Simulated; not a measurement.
# Simulated STM of Ni(533), part 4 of 4

Wanted: filled- and empty-state images of Ni(533).

Plane-wave DFT, PBE-D3(BJ), built-in PAW (the session's first sound run).

So far, work function, upper face (eV): step 2 (relaxation, PBE D3(BJ)) 4.83; step 3 (images and spectra, PBE D3(BJ)) 4.81; step 4 (another functional: hamiltonian.xc = "rpbe") 4.63; step 5 (another functional: hamiltonian.xc = "lda") 5.21.

### 6. Varying the input

This step: plane-wave DFT, PBE-D3(BJ), built-in PAW; Tersoff-Hamann images.

A run with a changed input: it repeats the earlier run that gave the images with kpoints.mp_grid.grid from [24, 8, 1] to [6, 2, 1]; its output block differs too.

Input file input.yaml:

```yaml
crystal:
  lattice:
    - [2.48901587, -8.0e-10, 0.0]
    - [-1.2445079325, 8.1607842804, 0.0]
    - [0.0, 0.0, 22.3679496757]
  atoms:
    - { symbol: Ni, position: [0.11627907, 0.23255814, 0.380008008], spin: 0.7 }
    - { symbol: Ni, position: [0.488372095, 0.97674419, 0.4040064064], spin: 0.7 }
    - { symbol: Ni, position: [0.860465115, 0.72093023, 0.4280048048], spin: 0.7 }
    - { symbol: Ni, position: [0.2334167828, 0.4668641599, 0.4479095206], spin: 0.7 }
    - { symbol: Ni, position: [0.6071137413, 0.2142802891, 0.4731019984], spin: 0.7 }
    - { symbol: Ni, position: [0.9777216461, 0.9554221668, 0.4975472446], spin: 0.7 }
    - { symbol: Ni, position: [0.3478567298, 0.6955470044, 0.5204392195], spin: 0.7 }
    - { symbol: Ni, position: [0.7212811131, 0.4423575151, 0.5460115928], spin: 0.7 }
    - { symbol: Ni, position: [0.0941183422, 0.1880226108, 0.567505291], spin: 0.7 }
    - { symbol: Ni, position: [0.4674760558, 0.9349127707, 0.5912433944], spin: 0.7 }
    - { symbol: Ni, position: [0.8420445712, 0.683989011, 0.6115064876], spin: 0.7 }
magnetization:
  spin_polarized: true
kpoints:
  mp_grid: { grid: [6, 2, 1] }
hamiltonian:
  xc: pbe
  dispersion: d3bj
scf:
  occupations: { method: fermi_dirac, width: 0.05 }
  convergence: { dr2_threshold: 1.0e-09 }
  n_extra_bands: 23
efield:
  axis: 3
  dipole_correction: true
  ramp_position: 0.97
  ramp_width: 0.06
output:
  band_densities: [{ e_range: [-0.5, 0] }, { e_range: [0, 0.5] }]
  write_potential: true
  write_density: true
  volumetric_format: npy
```

On the command line:

```console
dft run input.yaml --threads 4 --pin off --max-ram 12288MiB --backend cpu --events-out ev --progress --plain --runs-dir out
```

Numbers of over 12 decimals in the logs are rounded to 6 here.

What it wrote:

```text
[...]
Crystal: 11 atoms, lattice volume = 454.345 Å³
Basis set: ecut = 420 eV, 8801 PW (Γ)
Bands: 122, of which v1, the nominal top of the filled ones, is band 99 counted from 1 (98 counted from 0)
Symmetry: 1 space group operations
k-points: 8 of 12 (time reversal used)
[...]
Starting moments: Σ|m| = 7.7 μB on 11 of 11 sites
[...]
SCF iter   1: F=—  HF=-64224.250780 eV  |F-HF|=—  |Δ(HF+E_count)|=         —  Δρ=3.18e-2 (↑2.18e-2 ↓3.18e-2)  dr2=9.68e0  dr2_m=2.41e0  M=9.540 μB ∫|m|=10.033 μB  β_m=1.00  ethr=3.10e-3  p=-0.000 e·Å  D=-6.96e-8 V/Å  ΔV_dip=0.00 eV  dr2_dipole=1.94e-3  V_vac-E_F(+/−)=7.03/7.03 eV  ⟨swp⟩=9.7  Hψ=9796  notcnv=0  defer=87
[...]
SCF iter  18: F=-64234.743063 eV  HF=-64234.743063 eV  |F-HF|=7.57e-10  |Δ(HF+E_count)|=  6.18e-10  Δρ=3.65e-7 (↑1.59e-7 ↓3.65e-7)  dr2=7.37e-10  dr2_m=1.03e-10  M=7.894 μB ∫|m|=8.895 μB  ethr=1.00e-12  p=-0.004 e·Å  D=-1.42e-3 V/Å  ΔV_dip=0.03 eV  dr2_dipole=1.36e-11  V_vac-E_F(+/−)=4.81/4.78 eV  ⟨swp⟩=13.8  Hψ=8682  notcnv=0
SCF 1 converged in 18 iterations: F = -64234.743063 eV  dr2 = 7.37e-10
[...]
SCF converged after 18 iterations
Magnetization: 7.8939 μB (102.9470 up, 95.0530 down)
Absolute magnetization: 8.9035 μB (∫|ρ↑−ρ↓|, with the PAW one-centre terms)
[...]
Per-site moments (μB) at R_I (Å): [(0.780867, 1.002549), (0.752813, 1.006771), (0.758324, 0.999071), (0.745161, 1.007295), (0.723681, 1.002549), (0.761957, 1.006771), (0.726315, 0.985419), (0.738434, 1.013322), (0.756707, 1.014769), (0.752092, 1.005964), (0.775577, 0.985419)]
Free energy (F): -64234.743063 eV
[...]
Internal energy: -64234.594619 eV  (E = F + TS)
E sigma→0 (E₀):  -64234.668841 eV
Entropy (-TS):   -0.148444 eV (-13.495 meV/atom)
Fermi energy:    1.305356 eV
Dipole field:    D = -0.001413 V/Å  (p = -0.003547 e·Å, saw-weighted, corrected)
Work function:   Φ+ = 4.8108 eV   Φ− = 4.7792 eV
[...]
--- Band table (eV; the first three rows and the last of 16) ---
  k-point 0 ↑: bands = [... 95 lower, 0.4430, 0.4606, 0.4867, 0.5710, 0.6414, 0.6531, 0.6668, 0.6758, ... 19 higher]
  k-point 1 ↑: bands = [... 95 lower, 0.4887, 0.5284, 0.5902, 0.6553, 0.6730, 0.6857, 0.7069, 0.7418, ... 19 higher]
  k-point 2 ↑: bands = [... 95 lower, 0.3869, 0.4662, 0.4979, 0.5374, 0.5739, 0.6675, 0.7177, 0.7658, ... 19 higher]
  k-point 7 ↓: bands = [... 95 lower, 1.5554, 1.6310, 1.7082, 1.7424, 2.3666, 2.8999, 2.9137, 3.2670, ... 19 higher]
--- Band densities, each state counted as filled ---
  window                                       electrons  max residual (eV)  cut levels
  e_range: [-0.5, 0]                 1.333333 + 8.166667             4.7e-6           0
  e_range: [0, 0.5]                  0.750000 + 7.916667             1.0e-5           0
```

The job ended after 99 s (4 threads of Arm Neoverse N1, shared host; peak memory 1.8 GiB).

```csv
quantity,this run,earlier run,difference
"work function, upper face (eV)",4.811,4.812,-0.0013
"work function, lower face (eV)",4.779,4.780,-0.0013
dipole along the normal (e·Å),-0.003547,-0.003553,5.9e-6
total moment (μB),7.894,7.809,0.085
decay constant at -0.5 V (Å⁻¹),1.196,1.194,0.0015
"corrugation at -0.5 V, setpoint from 3 Å (Å)",1.010,1.064,-0.054
"corrugation at -0.5 V, setpoint from 3 Å, polarised tip (Å)",0.8915,1.010,-0.12
decay constant at +0.5 V (Å⁻¹),1.146,1.149,-0.0022
"corrugation at +0.5 V, setpoint from 3 Å (Å)",1.152,1.092,0.060
```

What moves beyond 0.01 in its unit (for the dipole 0.5 % and 5e-5 e·Å, for corrugations under 0.1 Å a tenth of their size): corrugation at -0.5 V, setpoint from 3 Å, polarised tip (-0.118 Å), corrugation at +0.5 V, setpoint from 3 Å (+0.0601 Å), corrugation at -0.5 V, setpoint from 3 Å (-0.0544 Å) and total moment (+0.085 μB).

The change shows in the results, which are not taken further.

### 7. Summary of results

| Quantity | Value |
| --- | --- |
| work function | 4.81 eV |
| filled states, sample bias -0.1 V, setpoint the mean density at 3 Å | corrugation 1.1 Å, highest over Ni |
| filled states, sample bias -0.1 V, setpoint the mean density at 5 Å | corrugation 0.74 Å, highest over Ni |
| filled states, sample bias -0.5 V, setpoint the mean density at 3 Å | corrugation 1.1 Å, highest over Ni |
| filled states, sample bias -0.5 V, setpoint the mean density at 5 Å | corrugation 0.74 Å, highest over Ni |
| filled states, sample bias -1 V, setpoint the mean density at 3 Å | corrugation 1.1 Å, highest over Ni |
| filled states, sample bias -1 V, setpoint the mean density at 5 Å | corrugation 0.72 Å, highest 0.7 Å off the nearest upper atom (Ni) |
| empty states, sample bias +0.1 V, setpoint the mean density at 3 Å | corrugation 1.1 Å, highest over Ni |
| empty states, sample bias +0.1 V, setpoint the mean density at 5 Å | corrugation 0.78 Å, highest over Ni |
| empty states, sample bias +0.5 V, setpoint the mean density at 3 Å | corrugation 1.1 Å, highest over Ni |
| empty states, sample bias +0.5 V, setpoint the mean density at 5 Å | corrugation 0.77 Å, highest over Ni |
| empty states, sample bias +1 V, setpoint the mean density at 3 Å | corrugation 1.1 Å, highest over Ni |
| empty states, sample bias +1 V, setpoint the mean density at 5 Å | corrugation 0.85 Å, highest over Ni |

What this shows: The bright spots lie over Ni or, by bias and height, over a point to the side of Ni in the filled states and over Ni in the empty states, with corrugations from 0.72 to 1.1 Å. Between 3 and 5 Å the density falls as exp(−2κz) with κ from 1.10 to 1.23 Å⁻¹, so the current drops by a factor of 9.1 to 12 per ångström. A spin-polarised tip changes the corrugation; over all biases run the largest change is from 1.1 to 0.96 Å. On this stepped face the corrugation is mostly the profile of the step. Windows of 0.1 eV or less hold few states of the mesh, so their images are sensitive to sampling. The Tersoff-Hamann model takes an s-wave tip and leaves out forces between tip and sample. The in-plane cell was held at the value typed in, not relaxed. The magnetic order is the one reached from the typed start; other orders were not compared.

[Logs are printed without paths, hosts, clocks, repeated set-up lines and the standing remarks that a program may print on its own settings, such as how far it seeks lower states.]

[Hosts, paths, dates, database ids (printed as entryN), source tags and the programs' standing remarks are cut or masked in the printed files.]
